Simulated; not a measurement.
**Simulated STM of Pt(110)-(3x1)-Ag surface alloy**

What would an STM show on Pt(110)-(3x1)-Ag surface alloy at several biases?

Program: an electronic-structure code. Level of theory: plane-wave DFT, PBE, built-in PAW, in the first sound run; inputs show where later runs differ. Results are calculated unless marked as measured.

## 1. The starting structure

The cell holds 15 atoms: 14 Pt and 1 Ag. Its edges and angles: a = 3.920 Å, b = 8.316 Å, c = 22.988 Å, α = 90.0°, β = 90.0°, γ = 90.0°. Vacuum lies along c.

## 2. Relaxing the slab

The structure is relaxed first, because levels and dipoles at a surface follow the positions of the outer atoms.

Input file input.yaml:

```yaml
crystal:
  lattice:
    - [3.92, 0.0, 0.0]
    - [0.0, 8.3155757468, 0.0]
    - [0.0, 0.0, 22.9877171645]
  atoms:
    - { symbol: Pt, position: [0.0, 0.0, 0.3697626841] }
    - { symbol: Pt, position: [0.0, 0.33333333, 0.3697626841] }
    - { symbol: Pt, position: [0.0, 0.66666667, 0.3697626841] }
    - { symbol: Pt, position: [0.5, 0.16666667, 0.4300526764] }
    - { symbol: Pt, position: [0.5, 0.5, 0.4300526764] }
    - { symbol: Pt, position: [0.5, 0.83333333, 0.4300526764] }
    - { symbol: Pt, position: [0.0, 0.0, 0.4903426687] }
    - { symbol: Pt, position: [0.0, 0.33333333, 0.4903426687] }
    - { symbol: Pt, position: [0.0, 0.66666667, 0.4903426687] }
    - { symbol: Pt, position: [0.5, 0.16666667, 0.550632661] }
    - { symbol: Pt, position: [0.5, 0.5, 0.550632661] }
    - { symbol: Pt, position: [0.5, 0.83333333, 0.550632661] }
    - { symbol: Pt, position: [0.0, 0.0, 0.6109226533] }
    - { symbol: Pt, position: [0.0, 0.33333333, 0.6109226533] }
    - { symbol: Ag, position: [0.0, 0.66666667, 0.6302373159] }
kpoints:
  mp_grid: { grid: [7, 4, 1] }
hamiltonian:
  xc: pbe
scf:
  occupations: { method: fermi_dirac, width: 0.1 }
  convergence: { dr2_threshold: 1.0e-08 }
efield:
  axis: 3
  dipole_correction: true
  ramp_position: 0.97
  ramp_width: 0.06
relax:
  f_tol: 0.015
  max_steps: 90
  constraints: [{ sites: [0, 1, 2, 3, 4, 5] }]
output:
  write_potential: true
  write_density: true
  volumetric_format: npy
```

Started as:

```bash
$ dft run input.yaml --threads 4 --pin off --max-ram 6144MiB --backend cpu --events-out ev --progress --plain --runs-dir out
```

Numbers of over 12 decimals in the logs are rounded to 6 here.

Log:

```text
Engine: dft, x86_64-unknown-linux-gnu
Pseudopotentials: kind: paw
Pseudopotential: Pt, paw, valence charge 18, recommended cutoff 420 eV (normal), Pt.paw
Pseudopotential: Ag, paw, valence charge 19, recommended cutoff 420 eV (normal), Ag.paw
Functional definition: PBE
  parameter kappa = 0.804
  parameter beta = 0.066725
  exchange = pbe_x(kappa = kappa, mu = beta*pi^2/3)
  correlation = pbe_c(beta = beta)
Crystal: 15 atoms, lattice volume = 749.332 Å³
Basis set: ecut = 420 eV, 14683 PW (Γ), exchange–correlation on 54×120×320 points (8 copies of the dense FFT grid, shifted against one another)
Bands: 163, of which v1, the nominal top of the filled ones, is band 136 counted from 1 (135 counted from 0)
Symmetry: 4 space group operations
Space group: Pmm2 (ITA 25), of the structure as read, at distance tolerance 9.1e-5 Å
k-points: 12 of 28
Non-local potential: Pt, projectors of the file, l = 0: 3, l = 1: 2, l = 2: 2, l = 3: 1
Non-local potential: Ag, projectors of the file, l = 0: 3, l = 1: 2, l = 2: 2, l = 3: 1
PAW form: soft (Blöchl's): semilocal exchange-correlation on the pseudo side does not see the compensation charge
PAW one-centre angular grid: Pt, 590 points (default); XC on 64 Gauss nodes
PAW one-centre angular grid: Ag, 590 points (default); XC on 64 Gauss nodes
Initial density: superposition of atomic densities (neutral atoms: chi_scale 0, normalization atom), corrected by the library's trained network
Initial wavefunctions: pseudopotential atomic-orbital guess
Functional: x = pbe(κ = 0.804, μ = 0.219515), c = pbe(β = 0.066725)
SCF iter   1: F=—  HF=-182905.701012 eV  |F-HF|=—  |Δ(HF+E_count)|=         —  Δρ=7.29e-3  dr2=2.73e0  ethr=1.77e-3  p=0.055 e·Å  D=1.34e-2 V/Å  ΔV_dip=-0.31 eV  dr2_dipole=3.53e-1  V_vac-E_F(+/−)=4.69/5.00 eV  ⟨swp⟩=7.4  Hψ=7967  notcnv=0  defer=82
efield: sawtooth ramp at fractional position 0.9700 (set: `efield.ramp_position`, or a place that a band, a saddle search or an elastic batch's reference lends), width 0.0600; the density the first Hamiltonian is built on has a dipole p = 0.055 e·Å; the dipole correction subtracts the counter field D = 1.34e-2 V/Å, which shifts the + side's vacuum level by -0.31 eV against the − side's; the planar-averaged density in the ramp window peaks in size at 4.3e-6 e/Å³
preconditioner: auto → LDOS  [metal: Δε(μ)=0.007 eV  Ē_g=6.815 eV  σ=0.100 eV  W_gap=0.02  n_scr=168 (ndim 8)  ℏωp=16.7 eV  f_vac=0.619  D(μ)=25.64/eV (n_scr^D=210)  β→1.0]
SCF iter   2: F=—  HF=-182905.643902 eV  |F-HF|=—  |Δ(HF+E_count)|=   5.71e-2  Δρ=4.51e-3  dr2=2.34e-1  ethr=1.01e-3  p=0.069 e·Å  D=1.66e-2 V/Å  ΔV_dip=-0.38 eV  dr2_dipole=6.19e-3  V_vac-E_F(+/−)=4.92/5.30 eV  ⟨swp⟩=2.2  Hψ=2376  notcnv=0  defer=133
SCF iter   3: F=—  HF=-182905.627504 eV  |F-HF|=—  |Δ(HF+E_count)|=   1.64e-2  Δρ=1.84e-3  dr2=1.46e-1  ethr=8.62e-5  p=0.070 e·Å  D=1.68e-2 V/Å  ΔV_dip=-0.39 eV  dr2_dipole=3.28e-3  V_vac-E_F(+/−)=4.87/5.26 eV  ⟨swp⟩=2.0  Hψ=2911  notcnv=0  defer=133
SCF iter   4: F=—  HF=-182905.618165 eV  |F-HF|=—  |Δ(HF+E_count)|=   9.34e-3  Δρ=9.75e-4  dr2=1.56e-2  ethr=5.37e-5  p=0.073 e·Å  D=1.75e-2 V/Å  ΔV_dip=-0.40 eV  dr2_dipole=1.37e-4  V_vac-E_F(+/−)=4.93/5.33 eV  ⟨swp⟩=2.1  Hψ=2457  notcnv=0  defer=133
SCF iter   5: F=—  HF=-182905.618048 eV  |F-HF|=—  |Δ(HF+E_count)|=   1.17e-4  Δρ=4.11e-4  dr2=4.22e-3  ethr=5.77e-6  p=0.074 e·Å  D=1.80e-2 V/Å  ΔV_dip=-0.41 eV  dr2_dipole=2.13e-4  V_vac-E_F(+/−)=4.93/5.34 eV  ⟨swp⟩=2.0  Hψ=2649  notcnv=0  defer=133
SCF iter   6: F=—  HF=-182905.617913 eV  |F-HF|=—  |Δ(HF+E_count)|=   1.35e-4  Δρ=1.83e-4  dr2=5.79e-4  ethr=1.56e-6  p=0.075 e·Å  D=1.80e-2 V/Å  ΔV_dip=-0.41 eV  dr2_dipole=2.28e-5  V_vac-E_F(+/−)=4.93/5.34 eV  ⟨swp⟩=1.9  Hψ=2607  notcnv=0  defer=133
SCF iter   7: F=—  HF=-182905.617915 eV  |F-HF|=—  |Δ(HF+E_count)|=   1.93e-6  Δρ=8.09e-5  dr2=1.10e-4  ethr=2.14e-7  p=0.075 e·Å  D=1.80e-2 V/Å  ΔV_dip=-0.41 eV  dr2_dipole=1.82e-6  V_vac-E_F(+/−)=4.93/5.35 eV  ⟨swp⟩=2.2  Hψ=2689  notcnv=0  defer=133
SCF iter   8: F=—  HF=-182905.617931 eV  |F-HF|=—  |Δ(HF+E_count)|=   1.54e-5  Δρ=3.81e-5  dr2=2.52e-5  ethr=4.07e-8  p=0.075 e·Å  D=1.80e-2 V/Å  ΔV_dip=-0.41 eV  dr2_dipole=1.26e-7  V_vac-E_F(+/−)=4.93/5.34 eV  ⟨swp⟩=2.0  Hψ=2397  notcnv=0  defer=133
SCF iter   9: F=—  HF=-182905.617926 eV  |F-HF|=—  |Δ(HF+E_count)|=   4.90e-6  Δρ=1.51e-5  dr2=4.54e-6  ethr=9.31e-9  p=0.074 e·Å  D=1.80e-2 V/Å  ΔV_dip=-0.41 eV  dr2_dipole=6.57e-8  V_vac-E_F(+/−)=4.93/5.34 eV  ⟨swp⟩=1.8  Hψ=2514  notcnv=0  defer=133
SCF iter  10: F=—  HF=-182905.616848 eV  |F-HF|=—  |Δ(HF+E_count)|=   1.08e-3  Δρ=5.68e-6  dr2=3.89e-7  ethr=1.67e-9  p=0.074 e·Å  D=1.80e-2 V/Å  ΔV_dip=-0.41 eV  dr2_dipole=1.43e-9  V_vac-E_F(+/−)=4.93/5.34 eV  ⟨swp⟩=2.1  Hψ=2410  notcnv=0  defer=132
SCF iter  11: F=—  HF=-182905.616850 eV  |F-HF|=—  |Δ(HF+E_count)|=   1.84e-6  Δρ=1.96e-6  dr2=6.83e-8  ethr=1.44e-10  p=0.074 e·Å  D=1.80e-2 V/Å  ΔV_dip=-0.41 eV  dr2_dipole=3.29e-10  V_vac-E_F(+/−)=4.93/5.34 eV  ⟨swp⟩=2.0  Hψ=2738  notcnv=0  defer=132
SCF iter  12: F=—  HF=-182905.616850 eV  |F-HF|=—  |Δ(HF+E_count)|=   8.15e-8  Δρ=9.96e-7  dr2=2.06e-8  ethr=2.52e-11  p=0.074 e·Å  D=1.79e-2 V/Å  ΔV_dip=-0.41 eV  dr2_dipole=5.84e-10  V_vac-E_F(+/−)=4.93/5.34 eV  ⟨swp⟩=2.2  Hψ=2648  notcnv=0  defer=132
SCF iter  13: F=-182905.616850 eV  HF=-182905.616850 eV  |F-HF|=1.64e-8  |Δ(HF+E_count)|=   2.82e-8  Δρ=3.93e-7  dr2=2.48e-9  ethr=3.69e-12  p=0.074 e·Å  D=1.80e-2 V/Å  ΔV_dip=-0.41 eV  dr2_dipole=9.39e-11  V_vac-E_F(+/−)=4.93/5.34 eV  ⟨swp⟩=9.0  Hψ=12432  notcnv=0
SCF 1 converged in 13 iterations: F = -182905.616850 eV  dr2 = 2.48e-9
  greatest PAW one-centre occupation: 1.000 electrons in one spin orbital (limit 2), on the Ag atom at site 14 (counted from 0), in its partial waves of l = 0
relax step   1: F+E_penalty+E_count = -182905.61684994 eV  Δ(F+E_penalty+E_count) = +0.000e0 eV  max|allowed force component| = 1.259e0 eV/Å  Δτ_max = 0.0000 Å  (13 SCF iters, accepted)
Initial density: handed on by an earlier stage of this run
Initial wavefunctions: those handed on with the density
iter 1 solved again at ethr=9.18e-4 eV; its pass at ethr=3.10e-3 eV (dr2=2.49e0 eV) is discarded
SCF iter   1: F=—  HF=-182906.090684 eV  |F-HF|=—  |Δ(HF+E_count)|=         —  Δρ=1.11e-2  dr2=2.52e0  ethr=9.18e-4  p=0.074 e·Å  D=1.80e-2 V/Å  ΔV_dip=-0.41 eV  dr2_dipole=5.39e-1  V_vac-E_F(+/−)=4.93/5.34 eV  ⟨swp⟩=1.1  Hψ=7220  notcnv=0  defer=129
[...]
SCF 3 converged in 11 iterations: F = -182906.015253 eV  dr2 = 1.38e-9
relax step   3: F+E_penalty+E_count = -182906.01525307 eV  Δ(F+E_penalty+E_count) = -1.663e-2 eV  max|allowed force component| = 6.733e-2 eV/Å  Δτ_max = 0.0299 Å  (11 SCF iters, accepted)
[...]
relax step   4: F+E_penalty+E_count = -182906.01606493 eV  Δ(F+E_penalty+E_count) = -8.119e-4 eV  max|allowed force component| = 1.569e-2 eV/Å  Δτ_max = 0.0149 Å  (9 SCF iters, accepted)
SCF iter   1: F=—  HF=-182906.017229 eV  |F-HF|=—  |Δ(HF+E_count)|=         —  Δρ=1.69e-4  dr2=1.24e-4  ethr=2.88e-7  p=0.072 e·Å  D=1.73e-2 V/Å  ΔV_dip=-0.40 eV  dr2_dipole=9.72e-7  V_vac-E_F(+/−)=4.95/5.35 eV  ⟨swp⟩=2.7  Hψ=3661  notcnv=0  defer=132
efield: sawtooth ramp at fractional position 0.9700 (set: `efield.ramp_position`, or a place that a band, a saddle search or an elastic batch's reference lends), width 0.0600; the density the first Hamiltonian is built on has a dipole p = 0.072 e·Å; the dipole correction subtracts the counter field D = 1.73e-2 V/Å, which shifts the + side's vacuum level by -0.40 eV against the − side's; the planar-averaged density in the ramp window peaks in size at 1.0e-6 e/Å³
preconditioner: auto → LDOS  [metal: Δε(μ)=0.028 eV  Ē_g=6.917 eV  σ=0.100 eV  W_gap=0.07  n_scr=168 (ndim 8)  ℏωp=16.7 eV  f_vac=0.620  D(μ)=26.01/eV (n_scr^D=214)  β→1.0]
SCF iter   2: F=—  HF=-182906.017241 eV  |F-HF|=—  |Δ(HF+E_count)|=   1.26e-5  Δρ=6.18e-5  dr2=4.13e-5  ethr=4.58e-8  p=0.072 e·Å  D=1.73e-2 V/Å  ΔV_dip=-0.40 eV  dr2_dipole=5.80e-7  V_vac-E_F(+/−)=4.95/5.35 eV  ⟨swp⟩=2.3  Hψ=3548  notcnv=0  defer=132
SCF iter   3: F=—  HF=-182906.017229 eV  |F-HF|=—  |Δ(HF+E_count)|=   1.26e-5  Δρ=2.42e-5  dr2=1.07e-5  ethr=1.52e-8  p=0.072 e·Å  D=1.73e-2 V/Å  ΔV_dip=-0.40 eV  dr2_dipole=4.44e-7  V_vac-E_F(+/−)=4.95/5.35 eV  ⟨swp⟩=2.3  Hψ=3144  notcnv=0  defer=132
SCF iter   4: F=—  HF=-182906.016129 eV  |F-HF|=—  |Δ(HF+E_count)|=   1.10e-3  Δρ=1.10e-5  dr2=2.14e-6  ethr=3.96e-9  p=0.072 e·Å  D=1.73e-2 V/Å  ΔV_dip=-0.40 eV  dr2_dipole=1.15e-7  V_vac-E_F(+/−)=4.95/5.35 eV  ⟨swp⟩=2.0  Hψ=2788  notcnv=0  defer=132
SCF iter   5: F=—  HF=-182906.016129 eV  |F-HF|=—  |Δ(HF+E_count)|=   1.80e-7  Δρ=4.75e-6  dr2=5.63e-7  ethr=7.89e-10  p=0.072 e·Å  D=1.73e-2 V/Å  ΔV_dip=-0.40 eV  dr2_dipole=3.26e-8  V_vac-E_F(+/−)=4.95/5.35 eV  ⟨swp⟩=2.3  Hψ=2635  notcnv=0  defer=132
SCF iter   6: F=—  HF=-182906.016130 eV  |F-HF|=—  |Δ(HF+E_count)|=   4.45e-7  Δρ=1.49e-6  dr2=4.56e-8  ethr=2.08e-10  p=0.072 e·Å  D=1.73e-2 V/Å  ΔV_dip=-0.40 eV  dr2_dipole=3.85e-9  V_vac-E_F(+/−)=4.95/5.35 eV  ⟨swp⟩=1.3  Hψ=1828  notcnv=0  defer=132
SCF iter   7: F=-182906.016130 eV  HF=-182906.016130 eV  |F-HF|=1.43e-8  |Δ(HF+E_count)|=   5.18e-8  Δρ=6.00e-7  dr2=5.94e-9  ethr=3.69e-12  p=0.072 e·Å  D=1.73e-2 V/Å  ΔV_dip=-0.40 eV  dr2_dipole=1.08e-10  V_vac-E_F(+/−)=4.95/5.35 eV  ⟨swp⟩=9.6  Hψ=13387  notcnv=0
SCF 5 converged in 7 iterations: F = -182906.016130 eV  dr2 = 5.94e-9
relax step   5: F+E_penalty+E_count = -182906.01612981 eV  Δ(F+E_penalty+E_count) = -6.488e-5 eV  max|allowed force component| = 4.909e-3 eV/Å  Δτ_max = 0.0033 Å  (7 SCF iters, accepted)
NSCF: frozen V_eff on 12 k-points
the band table was solved once a step of the walk had ended and its energy, with any forces and stress, was formed, with the checks that follow a solve (9553 applications of the Hamiltonian). They found nothing against the state; the energy, forces and stress were not computed again (output.eigenvalues in the input reference)
WARN: The output density's exchange-correlation potential varies sharply where the density is thin. Do not read a vacuum level from v_tot or v_xc, or from such a field of the output density. On a cell that repeats whose density bears no net charge and no dipole along the vacuum's axis use v_es (v_loc + v_h of the components); under efield.dipole_correction with no amplitude use v_es + v_field, which holds any externa [...]
SCF converged after 7 iterations
Free energy (F): -182906.016130 eV
Harris-Foulkes:  -182906.016130 eV  (|F-HF|=1.43e-8)
Internal energy: -182905.181656 eV  (E = F + TS)
E sigma→0 (E₀):  -182905.598893 eV
Entropy (-TS):   -0.834474 eV (-55.632 meV/atom)
Fermi energy:    3.331199 eV
Dipole field:    D = 0.017284 V/Å  (p = 0.071573 e·Å, saw-weighted, corrected)
Work function:   Φ+ = 4.9502 eV   Φ− = 5.3475 eV
Levels:          The Fermi level and band energies are counted from a zero that moves with the ramp; work functions are not
--- Per-component energies (eV) ---
  E_band       = -7201.502786
  E_kinetic    = 9437.652877
  E_local      = -396831.920961  (includes V_loc(G=0)·N_el)
  E_nonlocal   = 2886.126530
  E_hartree    = 193107.434505
  E_xc         = -3834.792690
  E_vxc        = -4453.477092  (∫ρ·V_xc dr)
  E_paw        = -136260.964099  (= ΣΔE_a)
  E_vpaw       = -4455.413570  (= ΣTr[D̂ρ^β])
  E_aug_tail   = 0.003093  (compensation charges beyond the density's cutoff)
  E_efield     = 0.000619  (sawtooth field / dipole correction)
  E_vefield    = 0.662753  (∫n·V_field dr)
  E_ewald      = 148591.278470
  E_smearing   = -0.834474  (= −TS)
  E_closure    = 0.000000  (closes the sum)
  Σ components = -182906.016130   (vs F -182906.016130, Δ=0.00e0)
--- Forces (eV/Å), atoms counted from 1 ---
  atom   1  Pt     0.00000000    -0.03135046     0.65747735
  atom   2  Pt     0.00000000     0.03135046     0.65747735
  atom   3  Pt     0.00000000     0.00000000     0.56791127
  atom   4  Pt     0.00000000     0.00000000    -0.80775508
  atom   5  Pt     0.00000000     0.29094507    -0.53601523
  atom   6  Pt     0.00000000    -0.29094507    -0.53601523
  atom   7  Pt     0.00000000     0.00490859    -0.00035489
  atom   8  Pt     0.00000000    -0.00490859    -0.00035489
  atom   9  Pt     0.00000000     0.00000000     0.00343889
  atom  10  Pt     0.00000000     0.00000000    -0.00366361
  atom  11  Pt     0.00000000     0.00190190    -0.00119788
  atom  12  Pt     0.00000000    -0.00190190    -0.00119788
  atom  13  Pt     0.00000000    -0.00310937     0.00056354
  atom  14  Pt     0.00000000     0.00310937     0.00056354
  atom  15  Ag     0.00000000     0.00000000    -0.00087852
  max |Σ_I F_I| component: 1.25e-6 eV/Å
--- Band table (eV; the first three rows and the last of 12) ---
  k-point 0: bands = [... 132 lower, 3.0735, 3.1310, 3.1468, 3.1803, 3.3641, 3.5077, 3.5911, 3.6476, ... 23 higher]
  k-point 1: bands = [... 132 lower, 3.2460, 3.2505, 3.2895, 3.4245, 3.4936, 3.5433, 3.7740, 3.8314, ... 23 higher]
  k-point 2: bands = [... 132 lower, 3.1645, 3.2275, 3.4301, 3.4869, 3.4925, 3.5039, 3.5778, 3.8768, ... 23 higher]
  k-point 11: bands = [... 132 lower, 3.0864, 3.3164, 3.3857, 3.4843, 3.5423, 3.7223, 3.7793, 4.0178, ... 23 higher]
--- Relaxed structure (5 steps of the walk, 5 accepted, 0 SCFs on fresh bases) ---
  F+E_penalty+E_count = -182906.01612981 eV   max|allowed force component| = 4.909e-3 eV/Å
  atoms:
    - { symbol: Pt, position: [0.0, 1.6666666713405221e-9, 0.369763] }
    - { symbol: Pt, position: [0.0, 0.333333, 0.369763] }
    - { symbol: Pt, position: [0.0, 0.666667, 0.369763] }
    - { symbol: Pt, position: [0.5, 0.166667, 0.430053] }
    - { symbol: Pt, position: [0.5, 0.500000, 0.430053] }
    - { symbol: Pt, position: [0.5, 0.833333, 0.430053] }
    - { symbol: Pt, position: [0, -0.0014304, 0.491160] }
    - { symbol: Pt, position: [0.0, 0.334764, 0.491160] }
    - { symbol: Pt, position: [0.0, 0.666667, 0.496258] }
    - { symbol: Pt, position: [0.5, 0.166667, 0.556044] }
    - { symbol: Pt, position: [0.5, 0.503380, 0.559167] }
    - { symbol: Pt, position: [0.5, 0.829953, 0.559167] }
    - { symbol: Pt, position: [0, 0.0025655, 0.610071] }
    - { symbol: Pt, position: [0.0, 0.330768, 0.610071] }
    - { symbol: Ag, position: [0.0, 0.666667, 0.627855] }
```

Elapsed: 1.9 min, on 4 threads of Intel Xeon Platinum 8559C (Emerald Rapids), shared host; peak memory 2.9 GiB; 7.2 min of CPU time.

The steps of the relaxation:

```tsv
step	energy less that of the first step (eV)	largest force component (eV/Å)
1	0.0000	1.2588
2	-0.3818	0.3290
3	-0.3984	0.0673
4	-0.3992	0.0157
5	-0.3993	0.0049
```

Forces are held to the 4 operations that the run works with; a distortion that breaks them can't arise in this run.

The atoms that moved most (Å):

```tsv
atom	dx	dy	dz	length
Pt11	0.000	0.028	0.196	0.198
Pt12	0.000	-0.028	0.196	0.198
Pt9	0.000	0.000	0.136	0.136
Pt10	0.000	0.000	0.124	0.124
Ag15	0.000	0.000	-0.055	0.055
Pt13	0.000	0.021	-0.020	0.029
Pt14	0.000	-0.021	-0.020	0.029
Pt8	0.000	0.012	0.019	0.022
```

This step gave:

```yaml
energy_at_zero_smearing: -182905.5989 eV
work_function_upper_face: 4.950 eV
work_function_lower_face: 5.348 eV
dipole_along_the_normal: 0.07157 e·Å
step_between_the_vacuum_levels: -0.3973 eV
```

The relaxation took 5 steps and lowered the energy by 0.40 eV; the largest force on the free atoms ends at 0.0049 eV/Å.

The work function of the upper face is 4.95 eV.

(Part 1 of 3 ends here.)

[Logs are printed without paths, hosts, clocks, repeated set-up lines and the standing remarks that a program may print on its own settings, such as how far it seeks lower states.]

[Hosts, paths, dates, database ids (printed as entryN), source tags and the programs' standing remarks are cut or masked in the printed files.]
